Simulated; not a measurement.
## Quasiparticle gap of Ge7H (hydrogen-terminated (111) film, 14 layers)

Aim: the quasiparticle gap of Ge7H (hydrogen-terminated (111) film, 14 layers), starting from PBEsol.

Main program and level: unnamed code; PBEsol, then G0W0 on it, plane waves, PAW.

Report form: the programs' logs are mostly left out.

## 1. The structure

The cell holds 16 atoms: 14 Ge and 2 H. Its edges and angles: a = 4.001 Å, b = 4.001 Å, c = 74.200 Å, α = 90.0°, β = 90.0°, γ = 120.0°. It derives from Ge. Vacuum lies along c.

The start is a generated structure, not a measured one. The Coulomb interaction is cut off across the vacuum.

## 2. Relaxation

Gaps follow bond lengths, so the structure is brought to rest first.

This step: DFT, PBEsol, plane waves, PAW; PAW set soft_1.

Contents of input.yaml:

```yaml
crystal:
  lattice:
    - [4.000810168, 0.0, 0.0]
    - [-2.000405084, 3.4648032412, 0.0]
    - [0.0, 0.0, 74.2]
  atoms:
    - { symbol: Ge, position: [0.333333333, 0.666666667, 0.3624221776] }
    - { symbol: Ge, position: [0.0, 0.0, 0.3734284033] }
    - { symbol: Ge, position: [0.0, 0.0, 0.4064470804] }
    - { symbol: Ge, position: [0.666666667, 0.333333333, 0.4174533061] }
    - { symbol: Ge, position: [0.666666667, 0.333333333, 0.450471984] }
    - { symbol: Ge, position: [0.333333333, 0.666666667, 0.4614782097] }
    - { symbol: Ge, position: [0.333333333, 0.666666667, 0.4944968868] }
    - { symbol: Ge, position: [0.0, 0.0, 0.5055031132] }
    - { symbol: Ge, position: [0.0, 0.0, 0.5385217903] }
    - { symbol: Ge, position: [0.666666667, 0.333333333, 0.549528016] }
    - { symbol: Ge, position: [0.666666667, 0.333333333, 0.5825466939] }
    - { symbol: Ge, position: [0.333333333, 0.666666667, 0.5935529196] }
    - { symbol: Ge, position: [0.333333333, 0.666666667, 0.6265715967] }
    - { symbol: Ge, position: [0.0, 0.0, 0.6375778224] }
    - { symbol: H, position: [0.333333333, 0.666666667, 0.3415326894] }
    - { symbol: H, position: [0.0, 0.0, 0.6584673106] }
  periodic: [true, true, false]
kpoints:
  mp_grid: { grid: [6, 6, 1] }
hamiltonian:
  xc: pbesol
  pseudopotentials: { kind: paw, paw: { folder: soft_1 }, xc_functional: pbe }
scf:
  occupations: { method: fermi_dirac, width: 0.02 }
relax:
  f_tol: 0.02
  max_steps: 100
output:
  write_density: true
  write_potential: true
  elf: true
  volumetric_format: npy
```

Launch:

```
> dft run input.yaml --threads 3 --pin off --max-ram 92160MiB --backend cuda --events-out ev --progress --plain --runs-dir out --devices 1 --max-vram 13GiB
```

The job ended after 14 s (1 × NVIDIA H100 80GB HBM3 (shared by 6 runs) with 3 threads of AMD EPYC 7R13 (Zen 3), shared host; peak memory 1.4 GiB; 14 s of CPU time).

Step by step:

```
step  energy less that of the first step (eV)  largest force component (eV/Å)
   1                                   0.0000                          0.2698
   2                                  -0.0065                          0.0975
   3                                  -0.0089                          0.0046
   4                                  -0.0089                          0.0047
```

Forces are held to the 12 operations that the run works with; a distortion that breaks them can't arise in this run.

The atoms that moved most (Å):

```
atom     dx     dy      dz  length
Ge14  0.000  0.000  -0.030   0.030
 Ge1  0.000  0.000   0.030   0.030
 H15  0.000  0.000   0.027   0.027
 H16  0.000  0.000  -0.027   0.027
 Ge3  0.000  0.000  -0.010   0.010
Ge12  0.000  0.000   0.010   0.010
Ge11  0.000  0.000   0.009   0.009
 Ge4  0.000  0.000  -0.009   0.009
```

## 3. Bands along the symmetry lines

The cheap functional maps the bands first; the places of the edges decide which points the dearer methods must see.

The cell differs from the one that the last finished run ended in (c 74.200 → 70.100 Å).

Contents of input.yaml:

```yaml
crystal:
  lattice:
    - [4.000810168, 0.0, 0.0]
    - [-2.000405084, 3.4648032412, 0.0]
    - [0.0, 0.0, 70.1]
  atoms:
    - { symbol: Ge, position: [0.3333333333, 0.6666666667, 0.3548034974] }
    - { symbol: Ge, position: [0.0, 0.0, 0.3659580372] }
    - { symbol: Ge, position: [0.0, 0.0, 0.4008319631] }
    - { symbol: Ge, position: [0.6666666667, 0.3333333333, 0.4125004126] }
    - { symbol: Ge, position: [0.6666666667, 0.3333333333, 0.4474867353] }
    - { symbol: Ge, position: [0.3333333333, 0.6666666667, 0.4591571003] }
    - { symbol: Ge, position: [0.3333333333, 0.6666666667, 0.4941634775] }
    - { symbol: Ge, position: [0.0, 0.0, 0.5058365225] }
    - { symbol: Ge, position: [0.0, 0.0, 0.5408428997] }
    - { symbol: Ge, position: [0.6666666667, 0.3333333333, 0.5525132647] }
    - { symbol: Ge, position: [0.6666666667, 0.3333333333, 0.5874995874] }
    - { symbol: Ge, position: [0.3333333333, 0.6666666667, 0.5991680369] }
    - { symbol: Ge, position: [0.3333333333, 0.6666666667, 0.6340419628] }
    - { symbol: Ge, position: [0.0, 0.0, 0.6451965026] }
    - { symbol: H, position: [0.3333333333, 0.6666666667, 0.3326506623] }
    - { symbol: H, position: [0.0, 0.0, 0.6673493377] }
  periodic: [true, true, false]
kpoints:
  mp_grid: { grid: [6, 6, 1] }
  band_path:
    path:
      - [0, 0, 0]
      - [0.5, 0, 0]
      - [0.3333333333333, 0.3333333333333, 0]
      - [0, 0, 0]
    npoints: 10
hamiltonian:
  xc: pbesol
  pseudopotentials: { kind: paw, paw: { folder: soft_1 }, xc_functional: pbe }
scf:
  occupations: { method: fermi_dirac, width: 0.02 }
  n_extra_bands: 9
output:
  eigenvalues: true
  forces: true
  stress: true
  write_density: true
  write_potential: true
  elf: true
  volumetric_format: npy
```

Run time: 13 s. Hardware: 1 × NVIDIA H100 80GB HBM3 (shared by 6 runs) with 3 threads; peak memory 1.4 GiB; 12 s of CPU time.

This step gave:

```
filled bands                    : 99
gap                             : 0.2285 eV
valence top at                  : Γ
conduction bottom at            : Γ
least direct gap                : 0.2285 eV
cell height                     : 70.1 Å
thickness between outer atoms   : 23.46 Å
ionisation potential (top face) : 4.229 eV
electron affinity (top face)    : 4.000 eV
```

The gap is direct, at Γ.

Electronic bands along the path, in eV, zero at the top of the highest nominally filled band:

```
  point  band 96  band 97  band 98  band 99  band 100  band 101  band 102  band 103
      Γ    -0.21    -0.21     0.00     0.00      0.23      0.32      0.41      0.50
halfway    -1.36    -1.07    -1.04    -0.81      0.98      1.13      1.37      1.49
      M    -1.97    -1.65    -1.65    -1.42      0.52      0.78      0.88      1.04
halfway    -2.65    -2.32    -1.95    -1.77      1.20      1.72      1.91      1.97
      K    -2.65    -2.38    -2.38    -2.37      1.68      1.72      1.72      2.34
halfway    -2.08    -2.01    -1.46    -0.86      1.94      1.94      2.14      2.46
      Γ    -0.21    -0.21     0.00     0.00      0.23      0.32      0.41      0.50
```

ELF in the ca plane at fractional y = 0.667, with atoms of Ge and H within 0.2 Å of it. It is the smooth field of the valence electrons, not physical close to the nuclei.

Ten even steps from '0' (0.00) to '9' (0.77), each cell a mean:
```
99864334567631012577643356641000000000000000
99975444556421001456544478862000000000000000
99864334566531002467643457742000000000000000
78753224688753234688753223210000000000000000
44421113677655665667762100000000000000000000
11100013664346875435652000000000000000000000
00000013542426984233552000000000000000000000
00000013542525984343552000000000000000000000
11100013554346885334652000000000000000000000
34321013677656665567762100000000000000000000
77653124688754334688853122210000000000000000
```
Columns run along c (16.0 Å, from fractional 0.54 to 0.77 of the cell), rows up along a (4.0 Å). Atoms in or near the plane, at fractional coordinates: Ge at (0.60, 0.33), Ge at (0.63, 0.33).

Valence density in the ca plane at fractional y = 0.667, with atoms of Ge and H within 0.2 Å of it. It is the smooth field of the valence electrons, not physical close to the nuclei.

Ten steps, logarithmic in the rise over the least value, from '0' (0 e/Å³) to '9' (33 e/Å³), each cell a mean:
```
11110000011000000011100000000000000000000000
11110000111000000001100000000000000000000000
11110000011000000011100000000000000000000000
11100000011100000111100000000000000000000000
00000000111211001121100000000000000000000000
00000000124532112453100000000000000000000000
00000000137973224896200000000000000000000000
00000000137973224996200000000000000000000000
00000000124642112563100000000000000000000000
00000000112211111221100000000000000000000000
11100000011100000111100000000000000000000000
```
Columns run along c (16.0 Å, from fractional 0.54 to 0.77 of the cell), rows up along a (4.0 Å). Atoms in or near the plane, at fractional coordinates: Ge at (0.60, 0.33), Ge at (0.63, 0.33).

## 4. The quasiparticle correction

G0W0 replaces the xc potential by the self-energy, built once from these orbitals. Only a window of levels is corrected, while the sums run over the empty bands that the input names. This step takes PAW set soft_1 files.

This step: G0W0 on PBEsol, plane waves, PAW; PAW set soft_1.

input.yaml, as its differences from that of step 3:

```diff
@@ -25,9 +25,2 @@
   mp_grid: { grid: [6, 6, 1] }
-  band_path:
-    path:
-      - [0, 0, 0]
-      - [0.5, 0, 0]
-      - [0.3333333333333, 0.3333333333333, 0]
-      - [0, 0, 0]
-    npoints: 10
 hamiltonian:
@@ -36,11 +29,9 @@
 scf:
-  occupations: { method: fermi_dirac, width: 0.02 }
-  n_extra_bands: 9
-output:
-  eigenvalues: true
-  forces: true
-  stress: true
-  write_density: true
-  write_potential: true
-  elf: true
-  volumetric_format: npy
+  occupations: { method: fixed }
+  convergence: { dr2_threshold: 1.0e-10 }
+gw:
+  n_empty_bands: 1433
+  ecut_chi: 75.0
+  qp_bands: [v4, c4]
+  qp_kpoints: band_edges
+  screening: { model: contour_deformation }
```

Wall time 2.3 min (1 × NVIDIA H100 80GB HBM3 (shared by 6 runs) with 3 threads); peak memory 8 GiB; 3.4 min of CPU time.

Numbers from this step:

```
bands summed                                 : 1532
plane waves in the screening matrix          : 1401
q-points in the mesh                         : 36
G0W0 gap on the mesh                         : 0.7198 eV
k of the valence top                         : 0, 0, 0
k of the conduction bottom                   : 0, 0, 0
starting gap on the mesh                     : 0.2285 eV
Z at the valence top                         : 0.7140
Z at the conduction bottom                   : 0.7168
least direct G0W0 gap on the computed points : 0.7198 eV
```

The gap on the mesh goes from 0.23 eV to 0.72 eV, a correction of +0.49 eV. Between the two edge states, bare exchange in place of the xc potential would open the gap by 4.64 eV, and correlation takes back 4.15 eV.

Limits: finite bands, cutoff and mesh; coarse mesh for a sheet; no spin-orbit coupling. v1 is the top filled band, c1 the lowest empty one. Levels before and after the correction, in eV, zero at the valence-band top of each column:

```
           conduction bottom  valence top
Kohn-Sham               0.23         0.00
     G0W0               0.72         0.00
```

```
             level  occupation  energy (eV)
Kohn-Sham  Γ v4-v3           2       -0.212
Kohn-Sham  Γ v2-v1           2        0.000
Kohn-Sham     Γ c1           0        0.228
Kohn-Sham     Γ c2           0        0.319
Kohn-Sham     Γ c3           0        0.414
Kohn-Sham     Γ c4           0        0.498
     G0W0  Γ v4-v3           2       -0.227
     G0W0  Γ v2-v1           2        0.000
     G0W0     Γ c1           0        0.720
     G0W0     Γ c2           0        0.812
     G0W0     Γ c3           0        0.963
     G0W0     Γ c4           0        1.019
```

The parts of the quasiparticle energy at the two band edges (eV; QP = start + Σx + Σc − Vxc):

```
 run               edge  start      Σx     Σc     Vxc     Z     QP
G0W0        valence top  -4.23  -15.30   0.71  -14.42  0.71  -4.40
G0W0  conduction bottom  -4.00  -10.22  -3.44  -13.98  0.72  -3.68
```

## 5. Spin-orbit coupling

Spin-orbit coupling can split or shift the edges; a non-collinear run measures by how much.

This step: DFT, PBEsol with spin-orbit coupling, plane waves, PAW; PAW set soft_1.

input.yaml, as its differences from that of step 4:

```diff
@@ -25,13 +25,17 @@
   mp_grid: { grid: [6, 6, 1] }
+  band_path:
+    path: [[0.0, 0.0, 0.0], [0.5, 0.0, 0.0], [0.3333333333, 0.3333333333, 0.0]]
+    npoints: 1
 hamiltonian:
   xc: pbesol
-  pseudopotentials: { kind: paw, paw: { folder: soft_1 }, xc_functional: pbe }
+  pseudopotentials: { kind: paw_fr, paw: { folder: soft_1 }, xc_functional: pbe }
 scf:
-  occupations: { method: fixed }
-  convergence: { dr2_threshold: 1.0e-10 }
-gw:
-  n_empty_bands: 1433
-  ecut_chi: 75.0
-  qp_bands: [v4, c4]
-  qp_kpoints: band_edges
-  screening: { model: contour_deformation }
+  occupations: { method: fermi_dirac, width: 0.02 }
+  n_extra_bands: 18
+magnetization:
+  noncollinear: true
+  spin_orbit: true
+output:
+  eigenvalues: true
+  forces: true
+  stress: true
```

Elapsed: 19 s, on 1 × NVIDIA H100 80GB HBM3 (shared by 6 runs) with 3 threads; peak memory 1.6 GiB; 23 s of CPU time.

Numbers from this step:

```yaml
gap: 0.1320 eV
valence_top_at: Γ
conduction_bottom_at: Γ
least_direct_gap: 0.1320 eV
cell_height: 70.1 Å
thickness_between_outer_atoms: 23.46 Å
ionisation_potential_top_face: 4.130 eV
electron_affinity_top_face: 3.998 eV
```

The gap stands −0.10 eV against PBEsol.

With spin-orbit coupling the PBEsol gap goes from 0.229 eV to 0.132 eV, a change of −0.096 eV, read at the same corners and edge points and on the mesh. Added to the G0W0 gap, 0.720 eV, it gives 0.623 eV.

## 6. Outcome

| Property | Result |
| --- | --- |
| PBEsol gap | 0.23 eV, direct |
| G0W0 gap on the mesh | 0.72 eV, from k = Γ to k = Γ |
| with the spin-orbit change | 0.62 eV |
| GW settings | 6×6×1 mesh, 1433 empty bands, screening to 75 eV, PAW set soft_1 files |
| known limits | not at the basis limit; coarse mesh for a sheet |

**Reading.** The correction moves the gap on the mesh from 0.23 eV to 0.72 eV (+0.49 eV): the valence edge shifts by −0.17 eV and the conduction edge by +0.32 eV on the run's own scale; in a sheet such absolute shifts are far from their band limit. Z is 0.71 and 0.72 at the edges, as usual for well-defined quasiparticles. The GW step took 2.3 min, about 11 times the 13 s of the PBEsol step. Bands and cutoff are finite, so the gap is not at the basis limit. The miss can reach some tenths of an eV and take either sign; the mesh is an error of its own. In a film the band edges may be surface states, so its gap need not approach the bulk's. At these cutoffs the gaps of films stand short of the band limit, often by tenths of an eV, while the trend with thickness is less touched. The mesh in the plane is coarse for a sheet; gap and any exciton binding can still move on denser ones.

[Paths, hosts, dates, memory and timing lines, banners, echoed tables and standing remarks are left out of the program output.]

[Logs are printed without paths, hosts, clocks, repeated set-up lines and the standing remarks that a program may print on its own settings, such as how far it seeks lower states.]

[Runs of the session that timed out or met a known fault of the program may be left out.]

[Cells called generated may have been cut or substituted from an entry of the Crystallography Open Database or the Materials Project.]

[Hosts, paths, dates, database ids (printed as entryN), source tags and the programs' standing remarks are cut or masked in the printed files.]
